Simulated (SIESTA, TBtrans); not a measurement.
# Green-function transport: 3 atomic layers of Ge(001) between NiSi2(001) leads (relaxed at zero bias, lead layers held), part 3 of 3

Aim: how much does the transmission of 3 atomic layers of Ge(001) between NiSi2(001) leads (relaxed at zero bias, lead layers held) hang on the level of theory, and what does each level cost? The current runs along the third cell vector; the first and last atoms are layers of the leads.

SIESTA 5.4.2 and TBtrans 5.4.2; PBE, numerical atomic orbitals (DZP), PseudoDojo norm-conserving files converted to PSML; other levels are named step by step (the session's first sound run).

So far, conductance (G₀): step 5 (T(E) at 0 V, case PBE, DZP, periodic) 0.391. Also open channels of the lead: step 5 0.984.

**6. Self-consistent junction, 0 V, case basis SZP**

This step: PBE, numerical atomic orbitals (SZP), PseudoDojo norm-conserving files converted to PSML; periodic run of the junction (SIESTA 5.4.2).

Changed here: basis SZP. A smaller basis is cheaper as a rule and a larger one more complete; the conductance shows what that is worth. The electrode was run again at this level first.

Contents of DEV.fdf:

```
SystemLabel DEV
NumberOfAtoms 41
NumberOfSpecies 3
%block ChemicalSpeciesLabel
  1 28 Ni
  2 14 Si
  3 32 Ge
%endblock ChemicalSpeciesLabel
LatticeConstant 1.0 Ang
%block LatticeVectors
  3.846661 0.000000 0.000000
  0.000000 3.846661 0.000000
  0.000000 0.000000 38.584000
%endblock LatticeVectors
AtomicCoordinatesFormat Ang
%block AtomicCoordinatesAndAtomicSpecies
  0.000000 0.000000 0.680000 1
  1.923330 0.000000 2.040000 2
  0.000000 1.923330 2.040000 2
  1.923330 1.923330 3.400000 1
  1.923330 0.000000 4.760000 2
  0.000000 1.923330 4.760000 2
  0.000000 0.000000 6.120000 1
  1.923330 0.000000 7.480000 2
  0.000000 1.923330 7.480000 2
  1.923330 1.923330 8.840000 1
  1.923330 0.000000 10.200000 2
  0.000000 1.923330 10.200000 2
  -0.000002 -0.000002 11.482782 1
  1.923330 -0.000002 12.769341 2
  -0.000002 1.923333 12.784280 2
  1.923329 1.923328 14.074036 1
  1.923333 -0.000001 15.301713 2
  -0.000001 1.923334 15.438019 2
  0.000018 0.000015 17.018815 3
  1.923345 -0.000063 18.610722 3
  1.923171 1.923265 20.205251 3
  1.923338 -0.000027 21.938548 2
  -0.000112 1.923332 21.798682 2
  0.000009 0.000002 23.172951 1
  1.923331 0.000002 24.500791 2
  0.000006 1.923331 24.487697 2
  1.923332 1.923331 25.803086 1
  1.923332 0.000000 27.102020 2
  -0.000001 1.923331 27.106670 2
  0.000000 0.000000 28.384000 1
  1.923330 0.000000 29.744000 2
  0.000000 1.923330 29.744000 2
  1.923330 1.923330 31.104000 1
  1.923330 0.000000 32.464000 2
  0.000000 1.923330 32.464000 2
  0.000000 0.000000 33.824000 1
  1.923330 0.000000 35.184000 2
  0.000000 1.923330 35.184000 2
  1.923330 1.923330 36.544000 1
  1.923330 0.000000 37.904000 2
  0.000000 1.923330 37.904000 2
%endblock AtomicCoordinatesAndAtomicSpecies
XC.Functional GGA
XC.Authors PBE
PAO.BasisSize SZP
PAO.EnergyShift 0.01 Ry
PAO.SplitNorm 0.15
Mesh.Cutoff 300 Ry
ElectronicTemperature 300 K
Spin non-polarized
MaxSCFIterations 200
SCF.MustConverge true
SCF.DM.Tolerance 0.0001
SCF.H.Tolerance 0.001 eV
SCF.Mixer.Method Pulay
SCF.Mixer.Weight 0.05
SCF.Mixer.History 10
WriteMullikenPop 1
%block kgrid.MonkhorstPack
  8 0 0 0.0
  0 8 0 0.0
  0 0 2 0.0
%endblock kgrid.MonkhorstPack
%block TS.Elecs
  Left
  Right
%endblock TS.Elecs
%block TS.Elec.Left
  HS ELEC.TSHS
  DM-init bulk
  chemical-potential Left
  semi-inf-direction -A3
  electrode-position 1
  bulk true
  Eta 0.0001 eV
  Out-of-core true
  tbt.Out-of-core false
%endblock TS.Elec.Left
%block TS.Elec.Right
  HS ELEC.TSHS
  DM-init bulk
  chemical-potential Right
  semi-inf-direction +A3
  electrode-position end -1
  bulk true
  Eta 0.0001 eV
  Out-of-core true
  tbt.Out-of-core false
%endblock TS.Elec.Right
%block TS.ChemPots
  Left
  Right
%endblock TS.ChemPots
%block TS.ChemPot.Left
  mu V/2
  contour.eq
    begin
      C-Left
      T-Left
    end
%endblock TS.ChemPot.Left
%block TS.Contour.C-Left
  part circle
  from -130.0 eV + V/2 to -10 kT + V/2
  points 40
  method g-legendre
%endblock TS.Contour.C-Left
%block TS.Contour.T-Left
  part tail
  from prev to inf
  points 10
  method g-fermi
%endblock TS.Contour.T-Left
%block TS.ChemPot.Right
  mu -V/2
  contour.eq
    begin
      C-Right
      T-Right
    end
%endblock TS.ChemPot.Right
%block TS.Contour.C-Right
  part circle
  from -130.0 eV - V/2 to -10 kT - V/2
  points 40
  method g-legendre
%endblock TS.Contour.C-Right
%block TS.Contour.T-Right
  part tail
  from prev to inf
  points 10
  method g-fermi
%endblock TS.Contour.T-Right
TS.Elecs.Neglect.Principal true
TS.Contours.Eq.Pole 2.5 eV
%block TS.Contours.nEq
  neq
%endblock TS.Contours.nEq
%block TS.Contour.nEq.neq
  part line
  from -|V|/2 - 5 kT to |V|/2 + 5 kT
  delta 0.02 eV
  method mid-rule
%endblock TS.Contour.nEq.neq
Diag.ParallelOverK true
SaveElectrostaticPotential true
DM.UseSaveDM true
SolutionMethod diagon
TS.HS.Save true
```

Launch:

```console
$ OMP_NUM_THREADS=1 mpirun -n 4 siesta DEV.fdf > szp.scf0.out
```

The log of the run:

```text
[...]
initatomlists: Number of atoms, orbitals, and projectors:     41   432   738
siesta: k-grid: Number of k-points = 77
Attempting to read DM from file... Failed...
InitMesh: MESH = 48 x 48 x 432 = 995328
[...]
iscf     Eharris(eV)        E_KS(eV)     FreeEng(eV)     dDmax    Ef(eV) dHmax(eV)
[...]
scf:   23   -65052.681466   -65052.681466   -65052.711346  0.000050 -3.609791  0.004037
   scf:   24   -65052.681487   -65052.681477   -65052.711349  0.000123 -3.609721  0.006631
   scf:   25   -65052.681473   -65052.681476   -65052.711350  0.000080 -3.609821  0.001565
   scf:   26   -65052.681476   -65052.681476   -65052.711350  0.000020 -3.609838  0.000855
[...]
SCF Convergence by DM+H criterion
max |DM_out - DM_in|         :     0.0000196874
max |H_out - H_in|      (eV) :     0.0008552098
SCF cycle converged after 26 iterations
siesta:         Total =  -65052.681476
siesta:         Fermi =      -3.609838
Job completed
```

The job ended after 7.2 min (4 MPI ranks of Intel Xeon Platinum 8259CL at 2.50GHz (Skylake/Cascade Lake), shared host; peak memory 1.6 GiB).

Numbers from this step:

- free energy: -65052.7113 eV
- Fermi energy: -3.610 eV
- orbitals: 432
- lead step: -0.06568 eV

Counted from each run's Fermi level, the end layer's on-site energies lie 0.066 eV from those of the bulk electrode, a step that scatters a little. The largest force on an atom between the electrode layers is 0.65 eV/Å.

**7. T(E) at 0 V, case basis SZP**

This step: PBE, numerical atomic orbitals (SZP), PseudoDojo norm-conserving files converted to PSML; Hamiltonian of the periodic cell between leads' self-energies (TBtrans 5.4.2).

Contents of TBT.fdf:

```
TS.Voltage 0 eV
TBT.HS DEV.TSHS
%block TBT.k
  14 0 0 0.0
  0 14 0 0.0
  0 0 1 0.0
%endblock TBT.k
%block TBT.Contour.line
  from -1.02 eV to 1.02 eV
  delta 0.04 eV
  method mid-rule
%endblock TBT.Contour.line
TBT.T.Bulk true
TBT.DOS.Gf true
TBT.T.Eig 0
TBT.Elecs.Eta 0.0001 eV
%include DEV.fdf
```

Launch:

```console
$ OMP_NUM_THREADS=1 mpirun -n 4 tbtrans TBT.fdf > szp.tbt0.out
```

The log of the run:

```text
[set-up: chosen lines alone; mixer, timer, moment and ruler lines and repeats of a warning are left out throughout]
                           *  WELCOME TO TBtrans  *
reinit: Reading from file TBT.fdf
reinit: System Label: DEV
tbt: Number of transport k-points = 100
tbt: Electronic temperature (reference)             =  300.0000 K
tbt: No applied bias
tbt:           >> Electrodes <<
tbt: >> Left
tbt:   Chemical shift                               =    0.000000 eV
tbt:   Electronic temperature                       =  300.000000 K
[...]
tbt:   Electronic temperature                       =  300.000000 K
tbt:   Electrode self-energy imaginary Eta          =  0.1000E-03 eV
ts:              >> TBtrans contour <<
 Left principal cell is perfect!
 Right principal cell is perfect!
Region (17): [A]-device
  [ 13 -- 29 ]
  [ 1 -- 12 ]
  [ 13 -- 19 ]
  [ 30 -- 41 ]
  [ 22 -- 29 ]
Region (3): [TRI] device region
tbt: [memory] sum of electrode and sparse: 16.557 MB
tbt: Estimated file size of DEV.TBT.nc: 8.472 MB
[...]
Currents (ensure entire Fermi function window):
Left -> Right, V [V] / I [A]:  0.00000     V /  0.00000     A
Left -> Right, V [V] / P [W]:  0.00000     V /  0.00000     W
```

It took 5.2 min on 4 MPI ranks; peak memory 0.26 GiB.

Numbers from this step:

```yaml
transmission_at_the_fermi_level: 0.3400
open_channels_of_the_lead: 1.025
conductance: 0.3458 G₀
conductance_per_area: 1.81e14 S/m²
```

One spin. Table of transmission by energy, zero at the Fermi level:

energy (eV), transmission and a bar from the least value:
```
   -1.000      0.448 ###########
   -0.960      0.448 ###########
   -0.880      0.481 #############
   -0.840      0.464 ############
   -0.800      0.430 ###########
   -0.720      0.383 ########
   -0.680      0.408 #########
   -0.640      0.409 #########
   -0.560      0.376 ########
   -0.520      0.336 ######
   -0.440      0.287 ####
   -0.400      0.298 ####
   -0.360      0.265 ##
   -0.280      0.216 
   -0.240      0.250 ##
   -0.200      0.296 ####
   -0.120      0.355 #######
   -0.080      0.348 #######
   -0.040      0.324 #####
    0.000      0.340 ######
    0.040      0.368 ########
    0.080      0.355 #######
    0.120      0.373 ########
    0.200      0.467 ############
    0.240      0.434 ###########
    0.280      0.475 #############
    0.360      0.471 #############
    0.400      0.490 #############
    0.440      0.479 #############
    0.520      0.500 ##############
    0.560      0.481 #############
    0.640      0.519 ###############
    0.680      0.526 ###############
    0.720      0.530 ###############
    0.800      0.621 ####################
    0.840      0.711 ########################
    0.880      0.741 ##########################
    0.960      0.824 ##############################
    1.000      0.787 ############################
```

The conductance is 0.346 G0, 11 % under that of the case PBE, DZP, periodic. Per area that is a resistance of 0.00552 Ω µm², or 3.62 fΩ m² once the contact resistance of the lead's 1.003 channels (thermal mean) is taken off.

**8. The ladder of levels**

This step: transmission of one junction over levels of basis, functional and code, with cost (SIESTA post-processed).

The levels are set side by side. They share one geometry, unless a row names other leads, so they differ by the settings that each row names.

Times from shared hosts. Ladder, by row:

```csv
level,program,"T at E_F, sum over listed spins",conductance (G0),r.m.s. of T(E) from the first row,"core-minutes, all zero-bias steps"
"PBE, DZP, periodic",TBtrans,0.4038,0.3907,0,131.2
basis SZP,TBtrans,0.34,0.3458,0.03759,54.29
```

1e-10 stands for smaller values and for energies where a level's lead has no channel. The transmission by energy, zero at the Fermi level:

```csv
energy (eV),"PBE, DZP, periodic",basis SZP
-1.000,0.454,0.448
-0.920,0.434,0.466
-0.840,0.489,0.464
-0.800,0.447,0.430
-0.720,0.407,0.383
-0.600,0.413,0.392
-0.520,0.371,0.336
-0.440,0.306,0.287
-0.320,0.286,0.240
-0.240,0.249,0.250
-0.160,0.395,0.339
-0.040,0.368,0.324
0.000,0.404,0.340
0.040,0.393,0.368
0.160,0.506,0.461
0.240,0.452,0.434
0.320,0.504,0.462
0.440,0.538,0.479
0.520,0.540,0.500
0.600,0.550,0.499
0.720,0.548,0.530
0.800,0.697,0.621
0.920,0.829,0.774
0.960,0.833,0.824
1.000,0.759,0.787
```

**9. What came out**

| Item | Value |
| --- | --- |
| conductance, PBE, DZP, periodic | 0.391 G₀ |
| conductance, basis SZP | 0.346 G₀ |
| largest force component left on a free atom in the relaxation shown, at its settings | 0.0639 eV/Å |

The conductance is 0.391 G0 by PBE, DZP, periodic and spans 0.346 (basis SZP) to 0.391 G0 (PBE, DZP, periodic) over the 2 levels of the ladder counted here; side tests aren't counted. So the choice hardly matters here. In the case PBE, DZP, periodic the junction passes 39 % of what the lead's channels allow. Among rungs that give a conductance the cost spans 54 to 131 core-minutes on shared hosts, where costs within about 30 % count as alike and the number of cycles enters too; no other level comes within 10 % of the conductance by PBE, DZP, periodic. The transverse mesh and the energy step were not refined, so the conductance is not shown to be converged. The film is strained to the lead's lattice, with one termination and registry. Of the session's 8 records, 1 is not shown: repeated electrode runs and relaxations, cycles of the same form as earlier ones, some side tests of settings, or summaries that rest on unsound runs.

[Logs are printed without paths, hosts, clocks, repeated set-up lines and the standing remarks that a program may print on its own settings, such as how far it seeks lower states.]

[Hosts, paths, dates, database ids (printed as entryN), source tags and the programs' standing remarks are cut or masked in the printed files.]

[The hand estimate by Mott's formula is printed only where it lies within 25 % of the full integral.]
